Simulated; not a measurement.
# 1T-BiTeBr monolayer in a perpendicular field, part 2 of 2

Wanted: the out-of-plane response of the 1T-BiTeBr monolayer. A positive field points along +c.

Plane-wave DFT, PBE-D3(BJ), built-in PAW (set soft_1); PAW set soft_1.

So far. Step 2 (Relaxation): The lattice constant a goes from 4.296 to 4.271 Å.

## (3) Single point, field 0

A sawtooth potential applies the field, turning back in the middle of the vacuum. With the dipole correction the typed value is the field outside the slab. The induced dipole is small, so the SCF threshold is tight.

The cell differs from the one that the last finished run ended in (c 37.211 → 21.610 Å).

Contents of input.yaml:

```yaml
crystal:
  lattice:
    - [4.2707796374, 0.0, 0.0]
    - [-2.1353898187, 3.69860366, 0.0]
    - [0.0, 0.0, 21.6097855805]
  atoms:
    - { symbol: Br, position: [0.6666666667, 0.3333333333, 0.4164779871] }
    - { symbol: Bi, position: [0.0, 0.0, 0.5014681924] }
    - { symbol: Te, position: [0.3333333333, 0.6666666667, 0.5835220129] }
kpoints:
  mp_grid: { grid: [12, 12, 1] }
  band_path:
    path: [[0, 0, 0], [0.5, 0, 0], [0.33333333, 0.33333333, 0], [0, 0, 0]]
    npoints: 16
hamiltonian:
  xc: pbe
  dispersion: d3bj
  pseudopotentials: { kind: paw, paw: { folder: soft_1 } }
scf:
  occupations: { method: fermi_dirac, width: 0.02585 }
  convergence: { dr2_threshold: 1.0e-10 }
efield:
  axis: 3
  dipole_correction: true
  ramp_position: 0.97
  ramp_width: 0.06
  amplitude: 0
output:
  dos: { projected: true, e_range: [-6, 5] }
  write_potential: true
  write_density: true
  volumetric_format: npy
  elf: true
```

On the command line:

```
> dft run input.yaml --threads 2 --pin off --max-ram 3072MiB --backend cpu --events-out ev --progress --plain --runs-dir out
```

Numbers of over 12 decimals in the logs are rounded to 6 here.

The program printed:

```text
[...]
Crystal: 3 atoms, lattice volume = 341.346 Å³
Basis set: ecut = 420 eV, 6643 PW (Γ)
Bands: 23, of which v1, the nominal top of the filled ones, is band 19 counted from 1 (18 counted from 0)
Symmetry: 6 space group operations
[...]
k-points: 19 of 144 (time reversal used)
[...]
SCF iter   1: F=—  HF=-22165.048279 eV  |F-HF|=—  |Δ(HF+E_count)|=         —  Δρ=1.24e-2  dr2=1.39e0  ethr=3.10e-3  p=-0.000 e·Å  D=-3.02e-8 V/Å  ΔV_dip=0.00 eV  dr2_dipole=1.08e-2  V_vac-E_F(+/−)=5.08/5.08 eV  ⟨swp⟩=10.7  Hψ=2804  notcnv=0
efield: sawtooth ramp at fractional position 0.9700 (set: `efield.ramp_position`, or a place that a band, a saddle search or an elastic batch's reference lends), width 0.0600; the density the first Hamiltonian is built on has a dipole p = -0.000 e·Å; the dipole correction subtracts the counter field D = -3.02e-8 V/Å, which shifts the + side's vacuum level by +0.00 eV against the − side's; the planar-averaged density in the ramp window peaks in size at 6.1e-7 e/Å³
[...]
SCF iter   2: F=—  HF=-22164.725604 eV  |F-HF|=—  |Δ(HF+E_count)|=   3.23e-1  Δρ=4.89e-3  dr2=1.08e-1  ethr=3.10e-3  p=0.053 e·Å  D=2.80e-2 V/Å  ΔV_dip=-0.61 eV  dr2_dipole=1.63e-4  V_vac-E_F(+/−)=5.18/5.79 eV  ⟨swp⟩=3.2  Hψ=824  notcnv=0
[...]
SCF iter  11: F=-22164.718238 eV  HF=-22164.718238 eV  |F-HF|=7.28e-12  |Δ(HF+E_count)|=  6.69e-10  Δρ=1.17e-7  dr2=5.47e-11  ethr=1.00e-12  p=0.069 e·Å  D=3.65e-2 V/Å  ΔV_dip=-0.79 eV  dr2_dipole=1.87e-12  V_vac-E_F(+/−)=4.82/5.61 eV  ⟨swp⟩=5.3  Hψ=1580  notcnv=0
SCF 1 converged in 11 iterations: F = -22164.718238 eV  dr2 = 5.47e-11
[...]
NSCF: frozen V_eff on 49 k-points
efield: sawtooth ramp at fractional position 0.9700 (kept from the solve that this one continues, or follows in the run), width 0.0600; the density the first Hamiltonian is built on has a dipole p = 0.069 e·Å; the dipole correction subtracts the counter field D = 3.65e-2 V/Å, which shifts the + side's vacuum level by -0.79 eV against the − side's; the planar-averaged density in the ramp window peaks in size at 5.7e-7 e/Å³
[...]
SCF converged after 11 iterations
Free energy (F): -22164.718238 eV
[...]
Internal energy: -22164.718238 eV  (E = F + TS)
E sigma→0 (E₀):  -22164.718238 eV
Fermi energy:    -1.531125 eV
Dipole field:    D = 0.036544 V/Å  (p = 0.068937 e·Å, saw-weighted, corrected)
Work function:   Φ+ = 4.8205 eV   Φ− = 5.6102 eV
Levels:          The Fermi level and band energies are counted from a zero that moves with the ramp; work functions are not
[...]
--- Band table (eV; the first three rows and the last of 19) ---
  k-point 0: bands = [... 15 lower, -3.9318, -2.8314, -2.5761, -2.5761, -0.6910, 0.2290, 0.2290, 2.8065]
  k-point 1: bands = [... 15 lower, -3.9994, -3.1169, -2.6379, -2.5100, -0.3444, 0.2078, 0.3407, 2.9005]
  k-point 2: bands = [... 15 lower, -4.1763, -3.5069, -2.7800, -2.4632, -0.2001, 0.5957, 0.6985, 3.1128]
  k-point 18: bands = [... 15 lower, -5.4741, -3.7562, -3.4290, -2.9045, 0.5258, 1.3548, 1.6137, 4.7952]
```

Run time: 16 s. Hardware: 2 threads of Arm Neoverse V2, shared host; peak memory 0.59 GiB; 31 s of CPU time.

In the SCF lines HF is the Harris–Foulkes energy and dr2 the Hartree energy of the density residual, in eV; the loop may stop once dr2 is under the threshold and the program's other checks hold. Hψ counts applications of the Hamiltonian.

Numbers from this step:

```
gap on the k-mesh                  : 1.741 eV
dipole along the normal            : 0.06894 e·Å
gap along the path                 : 1.733 eV
smallest direct gap along the path : 1.885 eV
step between the vacuum levels     : -0.7897 eV
ionisation energy, upper face      : 5.714 eV
electron affinity, upper face      : 3.980 eV
ionisation energy, lower face      : 6.503 eV
gap, the smaller of path and mesh  : 1.733 eV
```

Running mean over a fixed 2.7 Å (it still follows the layers) of the planar mean; the ramp of the sawtooth is left out. The electron's electrostatic potential energy less the Fermi level by z:

| z (Å) | electron's electrostatic potential energy less the Fermi level (eV) |
| --- | --- |
| 2.88 | 5.61 |
| 3.31 | 5.61 |
| 3.75 | 5.61 |
| 4.18 | 5.61 |
| 4.61 | 5.61 |
| 5.04 | 5.61 |
| 5.47 | 5.61 |
| 5.91 | 5.59 |
| 6.34 | 5.54 |
| 6.77 | 5.34 |
| 7.20 | 4.59 |
| 7.64 | 3.10 |
| 8.07 | 1.51 |
| 8.50 | 0.340 |
| 8.93 | -0.994 |
| 9.36 | -2.92 |
| 9.80 | -4.68 |
| 10.23 | -5.25 |
| 10.66 | -5.15 |
| 10.95 | -5.29 |
| 11.38 | -5.60 |
| 11.81 | -5.38 |
| 12.25 | -4.13 |
| 12.68 | -2.32 |
| 13.11 | -0.836 |
| 13.54 | 0.604 |
| 13.97 | 1.97 |
| 14.41 | 3.23 |
| 14.84 | 4.28 |
| 15.27 | 4.66 |
| 15.70 | 4.77 |
| 16.14 | 4.81 |
| 16.57 | 4.82 |
| 17.00 | 4.82 |
| 17.43 | 4.82 |
| 17.86 | 4.82 |
| 18.30 | 4.82 |
| 18.73 | 4.82 |

The density of states has structure finer than the step of the table below, so its rows give means over 0.25 eV, whole bins alone (the curve runs from -6 to 2.82 eV). Peaks (eV: height): -2.140: 9.09, -2.060: 14.4, -1.810: 6.09, -1.340: 9.63, -0.930: 6.79, 2.080: 13.2, 2.460: 13.3.

Density of states against energy, zero at the Fermi level of the run, which the smearing sets inside the gap; means over each step:

energy (eV), density of states (states/eV a cell) and a bar:
```
    -5.00        0.0 
    -4.75        0.4 ##
    -4.50        2.4 ##############
    -4.25        2.1 ############
    -4.00        2.4 ##############
    -3.75        2.7 ################
    -3.50        4.2 ########################
    -3.25        4.0 #######################
    -3.00        2.5 ##############
    -2.75        2.2 #############
    -2.50        1.1 ######
    -2.25        3.4 ###################
    -2.00        5.3 ##############################
    -1.75        4.9 ############################
    -1.50        3.9 ######################
    -1.25        4.3 #########################
    -1.00        2.8 ################
    -0.75        0.0 
    -0.50        0.0 
    -0.25        0.0 
     0.00        0.0 
     0.25        0.0 
     0.50        0.0 
     0.75        0.0 
     1.00        0.1 #
     1.25        0.4 ###
     1.50        1.6 #########
     1.75        3.0 #################
     2.00        4.5 ##########################
     2.25        2.3 #############
     2.50        4.7 ###########################
```

Projected DOS per atom over height of the atomic layer and energy from the Fermi level. Layers: Br Bi Te from below.

Ten even steps from '_' (0.00 states/eV) to '@' (2.62 states/eV), each cell a mean:
```
..@@++
..##--
..**::
__::..
______
______
______
______
______
::..==
==::%%
**..@@
##__##
==____
**::..
%%==::
==--::
----::
::::..
______
______
______
```
Columns: height of the atomic layer (Å) from 9 to 12.6; rows upwards: energy from the Fermi level (eV) from -5.96 to 2.77.

The electronic bands at the labelled points (eV, zero at the Fermi level of the run, which the smearing sets inside the gap):

```csv
point,band 16,band 17,band 18,band 19,band 20,band 21,band 22,band 23
Γ,-2.40,-1.30,-1.04,-1.04,0.84,1.76,1.76,4.34
halfway,-2.87,-2.07,-1.40,-1.15,1.43,2.38,2.71,4.84
M,-3.26,-2.16,-1.70,-1.65,1.70,2.64,2.68,4.48
halfway,-3.52,-2.15,-1.93,-1.40,2.23,2.45,2.90,5.00
K,-3.94,-2.23,-1.90,-1.37,2.06,2.89,3.14,6.33
halfway,-2.85,-2.05,-1.78,-0.99,1.94,2.14,2.81,5.02
Γ,-2.40,-1.30,-1.04,-1.04,0.84,1.76,1.76,4.34
```

The electronic bands as a text plot (rows in eV, shown from -4.7 to 4.3 only):

```
    4.1 |+                                                      +
    3.8 |
    3.4 |
    3.0 |                         ++++++++++++++++++
    2.6 |        +++++++++++++++++  +++     +++++   +++++
    2.3 |      ++++++           +++++++          +++++   +++
    1.9 |++++++               ++++     +++++++++++++++++++  +++++
    1.5 |       ++++++++++++++                           ++++
    1.1 |  +++++                                             ++
    0.8 |++                                                    ++
    0.4 |
    0.0 |
   -0.4 |
   -0.7 |    ***                                       *****
   -1.1 |************                        **********   *******
   -1.5 | ***    ****************************          ***   ***
   -1.9 |    ******   **  ***********************************
   -2.2 |**        ***  ****************************           **
   -2.6 |**********                                   ***********
   -3.0 |   *************                        *****   ****
   -3.4 |       *    ***************         ****     ****
   -3.7 |        ***             ******** ***    ******
   -4.1 |           **               ***************
   -4.5 |             **********************
         Γ                   M           K                      Γ
```

ELF in the ca plane at fractional y = 0.000, with atoms of Bi within 0.2 Å of it. It is the smooth field of the valence electrons, not physical close to the nuclei.

Values, 6 rows by 16 columns, each cell a mean:
```
0.00 0.00 0.00 0.00 0.02 0.10 0.39 0.27 0.29 0.11 0.03 0.00 0.00 0.00 0.00 0.00
0.00 0.00 0.00 0.03 0.24 0.34 0.26 0.35 0.42 0.47 0.23 0.03 0.00 0.00 0.00 0.00
0.00 0.00 0.00 0.10 0.52 0.72 0.30 0.19 0.57 0.67 0.51 0.10 0.01 0.00 0.00 0.00
0.00 0.00 0.00 0.08 0.47 0.66 0.26 0.22 0.56 0.66 0.46 0.08 0.00 0.00 0.00 0.00
0.00 0.00 0.00 0.02 0.14 0.22 0.31 0.38 0.36 0.35 0.15 0.02 0.00 0.00 0.00 0.00
0.00 0.00 0.00 0.00 0.01 0.11 0.39 0.23 0.29 0.07 0.02 0.00 0.00 0.00 0.00 0.00
```
Columns run along c (16.0 Å, from fractional 0.17 to 0.91 of the cell), rows up along a (4.3 Å). Atoms in or near the plane, at fractional coordinates: Bi at (0.50, 0.00).

Valence density in the ca plane at fractional y = 0.000, with atoms of Bi within 0.2 Å of it. It is the smooth field of the valence electrons, not physical close to the nuclei.

Ten steps, logarithmic in the rise over the least value, from '0' (0.0 e/Å³) to '9' (7.7 e/Å³), each cell a mean:
```
00000000000000012579986311000000000000000000
00000000000000012357764211000000000000000000
00000000000000111234433221110000000000000000
00000000000001222222222222210000000000000000
00000000000012222211112233211000000000000000
00000000000012232211112233221000000000000000
00000000000011222211122232211000000000000000
00000000000001112223332222110000000000000000
00000000000000111345653221100000000000000000
00000000000000012478875311000000000000000000
00000000000000012589986310000000000000000000
```
Columns run along c (16.0 Å, from fractional 0.17 to 0.91 of the cell), rows up along a (4.3 Å). Atoms in or near the plane, at fractional coordinates: Bi at (0.50, 0.00).

Electrostatic potential energy in the ca plane at fractional y = 0.000, with atoms of Bi within 0.2 Å of it. With pseudopotentials it is smooth inside the atoms' cores, unlike the true potential.

Values in eV, 6 rows by 16 columns, each cell a mean:
```
  4   4   4   4   4   1 -22 -38 -11   2   3   3   3   4   4   4
  4   4   4   4   3   2  -4 -12  -2   1   3   3   3   4   4   4
  4   4   4   4   3   0   1   0  -2  -2   2   3   3   4   4   4
  4   4   4   4   3   1   1  -1  -1  -1   2   3   3   4   4   4
  4   4   4   4   3   2  -9 -21  -4   1   3   3   3   4   4   4
  4   4   4   4   4   1 -25 -39 -14   2   3   3   3   4   4   4
```
Columns run along c (16.0 Å, from fractional 0.17 to 0.91 of the cell; values clipped at the 3rd and 97th percentile), rows up along a (4.3 Å). Atoms in or near the plane, at fractional coordinates: Bi at (0.50, 0.00).

The gap is 1.73 eV, with the valence edge 5.71 eV and the conduction edge 3.98 eV under the upper vacuum level. Spin-orbit coupling, left out in this run, matters for the bands of elements this heavy.

## (4) Atoms held, field 0.1 V/Å

input.yaml: that of step 3 with these lines changed.

```diff
@@ -24,7 +24,6 @@
   dipole_correction: true
-  ramp_position: 0.97
-  ramp_width: 0.06
-  amplitude: 0
+  ramp_position: 0.9574
+  ramp_width: 0.0935
+  amplitude: 0.1
 output:
-  dos: { projected: true, e_range: [-6, 5] }
   write_potential: true
@@ -32,2 +31 @@
   volumetric_format: npy
-  elf: true
```

The program printed:

```text
[...]
Crystal: 3 atoms, lattice volume = 341.346 Å³
Basis set: ecut = 420 eV, 6643 PW (Γ)
Bands: 23, of which v1, the nominal top of the filled ones, is band 19 counted from 1 (18 counted from 0)
Symmetry: 6 space group operations
[...]
k-points: 19 of 144 (time reversal used)
[...]
--- Band table (eV; the first three rows and the last of 19) ---
  k-point 0: bands = [... 15 lower, -3.9314, -2.8065, -2.5594, -2.5594, -0.6790, 0.2438, 0.2438, 3.0193]
  k-point 1: bands = [... 15 lower, -3.9984, -3.0958, -2.6218, -2.4932, -0.3314, 0.2231, 0.3556, 3.1248]
  k-point 2: bands = [... 15 lower, -4.1739, -3.4899, -2.7654, -2.4474, -0.1862, 0.6107, 0.7155, 3.3192]
  k-point 18: bands = [... 15 lower, -5.4668, -3.7518, -3.4139, -2.8940, 0.5421, 1.3738, 1.6313, 4.8407]
[key lines of the parts left out:]
SCF converged after 11 iterations
Free energy (F): -22164.727582 eV
Fermi energy:    -1.517286 eV
Dipole field:    D = 0.062521 V/Å  (p = 0.117939 e·Å, saw-weighted, corrected)
```

It took 15 s on 2 threads; peak memory 0.53 GiB.

The dipole is 0.118 e·Å, 0.0490 e·Å from its value without field, and the gap 1.730 eV.

## (5) Atoms held, field -0.1 V/Å

input.yaml: that of step 4 with these lines changed.

```diff
@@ -26,3 +26,3 @@
   ramp_width: 0.0935
-  amplitude: 0.1
+  amplitude: -0.1
 output:
```

The program printed:

```text
[...]
Crystal: 3 atoms, lattice volume = 341.346 Å³
Basis set: ecut = 420 eV, 6643 PW (Γ)
Bands: 23, of which v1, the nominal top of the filled ones, is band 19 counted from 1 (18 counted from 0)
Symmetry: 6 space group operations
[...]
k-points: 19 of 144 (time reversal used)
[...]
--- Band table (eV; the first three rows and the last of 19) ---
  k-point 0: bands = [... 15 lower, -3.9267, -2.8507, -2.5872, -2.5872, -0.6974, 0.2199, 0.2199, 2.5591]
  k-point 1: bands = [... 15 lower, -3.9949, -3.1324, -2.6483, -2.5211, -0.3519, 0.1979, 0.3315, 2.6490]
  k-point 2: bands = [... 15 lower, -4.1733, -3.5183, -2.7890, -2.4732, -0.2086, 0.5863, 0.6869, 2.8733]
  k-point 18: bands = [... 15 lower, -5.4760, -3.7549, -3.4384, -2.9094, 0.5150, 1.3411, 1.6016, 4.7486]
[key lines of the parts left out:]
SCF converged after 12 iterations
Free energy (F): -22164.713797 eV
Fermi energy:    -1.539340 eV
Dipole field:    D = 0.010535 V/Å  (p = 0.019873 e·Å, saw-weighted, corrected)
```

The job ended after 16 s (2 threads; peak memory 0.54 GiB).

The dipole is 0.0199 e·Å, -0.0491 e·Å from its value without field, and the gap 1.737 eV.

## (6) Response, atoms held

This step: plane-wave DFT, PBE-D3(BJ), built-in PAW (set soft_1); response to a field along the normal, atoms held; PAW set soft_1.

The dipoles give the slope, and the difference of two potentials shows where the field is screened.

This step gave:

| Property | Result |
| --- | --- |
| equivalent conductor thickness p/(ε₀AE) | 5.617 Å |
| distance between the outer atoms | 3.610 Å |

Dipole of the cell against applied field:

| applied field (V/Å) | dipole of the cell (e·Å) |
| --- | --- |
| -0.1000 | 0.0199 |
| 0.0000 | 0.0689 |
| 0.1000 | 0.118 |

Local field over the applied field, running mean. From the potentials at -0.1 and 0.1 V/Å; running mean over 2.5 Å. Table of local field over applied field by z:

z (Å), local field over applied field and a bar:
```
      4.5      0.999 ##############################
      5.0      0.998 ##############################
      5.5      0.993 ##############################
      6.0      0.979 #############################
      6.5      0.940 ############################
      7.0      0.852 #########################
      7.5      0.714 #####################
      8.0      0.551 ################
      8.5      0.383 ###########
      9.0      0.238 ######
      9.5      0.142 ####
     10.0      0.091 ##
     10.5      0.057 #
     11.0      0.037 
     11.5      0.028 
     12.0      0.038 
     12.5      0.092 ##
     13.0      0.214 ######
     13.5      0.378 ###########
     14.0      0.557 ################
     14.5      0.724 ######################
     15.0      0.859 ##########################
     15.5      0.939 ############################
     16.0      0.976 #############################
     16.5      0.991 ##############################
     17.0      0.997 ##############################
     17.5      0.999 ##############################
```

Electrons, planar mean, per unit field. The induced electron density by z:

| z (Å) | induced electron density (e/Å³ per V/Å) |
| --- | --- |
| 4.03 | 6.3e-7 |
| 4.47 | 1.9e-6 |
| 4.75 | 4.1e-6 |
| 5.19 | 1.2e-5 |
| 5.47 | 2.5e-5 |
| 5.91 | 7.2e-5 |
| 6.19 | 1.4e-4 |
| 6.63 | 3.7e-4 |
| 6.92 | 6.8e-4 |
| 7.35 | 0.00154 |
| 7.64 | 0.00241 |
| 8.07 | 0.00337 |
| 8.36 | 0.00283 |
| 8.79 | 0.00134 |
| 9.22 | 8.1e-4 |
| 9.51 | 5.0e-4 |
| 9.94 | -1.6e-4 |
| 10.23 | -1.9e-4 |
| 10.66 | 3.1e-4 |
| 10.95 | 7.9e-4 |
| 11.38 | 5.5e-4 |
| 11.67 | 7.3e-5 |
| 12.10 | -3.2e-4 |
| 12.39 | -5.5e-4 |
| 12.82 | -0.00127 |
| 13.25 | -0.00192 |
| 13.54 | -0.00301 |
| 13.97 | -0.00311 |
| 14.26 | -0.00239 |
| 14.69 | -0.00129 |
| 14.98 | -7.9e-4 |
| 15.41 | -3.6e-4 |
| 15.70 | -2.0e-4 |
| 16.14 | -8.3e-5 |
| 16.42 | -4.5e-5 |
| 16.86 | -1.7e-5 |
| 17.14 | -9.1e-6 |
| 17.58 | -3.4e-6 |

The smaller of the gaps on the path and on the k-mesh, counted as 0 under 0.03 eV. Table of gap by applied field:

| applied field (V/Å) | gap (eV) |
| --- | --- |
| -0.1000 | 1.74 |
| 0.0000 | 1.73 |
| 0.1000 | 1.73 |

By hand: between -0.1 and 0.1 V/Å the dipole changes by 0.09807 e·Å, a slope of 0.4903 e·Å²/V. A perfect conductor of thickness t has p = ε₀AEt, so t = 180.95 × 0.4903 / 15.796 = 5.62 Å (e/ε₀ = 180.95 V·Å, A in Å²).

The induced dipole is that of a conductor 5.62 Å thick.

## (7) Results

- gap without field: 1.73 eV
- ionisation energy, upper face: 5.71 eV
- electron affinity, upper face: 3.98 eV
- step between the vacuum levels: -0.790 eV
- equivalent conductor thickness, atoms held: 5.62 Å

**Reading.** The induced dipole equals that of a perfect conductor 5.62 Å thick, while the outer atoms lie 3.61 Å apart; an out-of-plane ε follows only once a thickness t is chosen, by 1 − 1/ε = 5.62 Å / t. The two faces differ: the vacuum level above lies 0.79 eV lower than the one below. The gap stays within 0.01 eV of 1.73 eV over the fields run, up to 0.1 V/Å in size. Semilocal functionals give gaps that are too small, and excitons are not included. Spin-orbit coupling is left out, which matters for the bands of elements this heavy.

[Logs are printed without paths, hosts, clocks, repeated set-up lines and the standing remarks that a program may print on its own settings, such as how far it seeks lower states.]

[Hosts, paths, dates, database ids (printed as entryN), source tags and the programs' standing remarks are cut or masked in the printed files.]

[Maps of the electrostatic potential energy from the program leave out the sawtooth potential of an applied field or a dipole correction, so their vacuum need not be flat; planar profiles and work functions include it.]
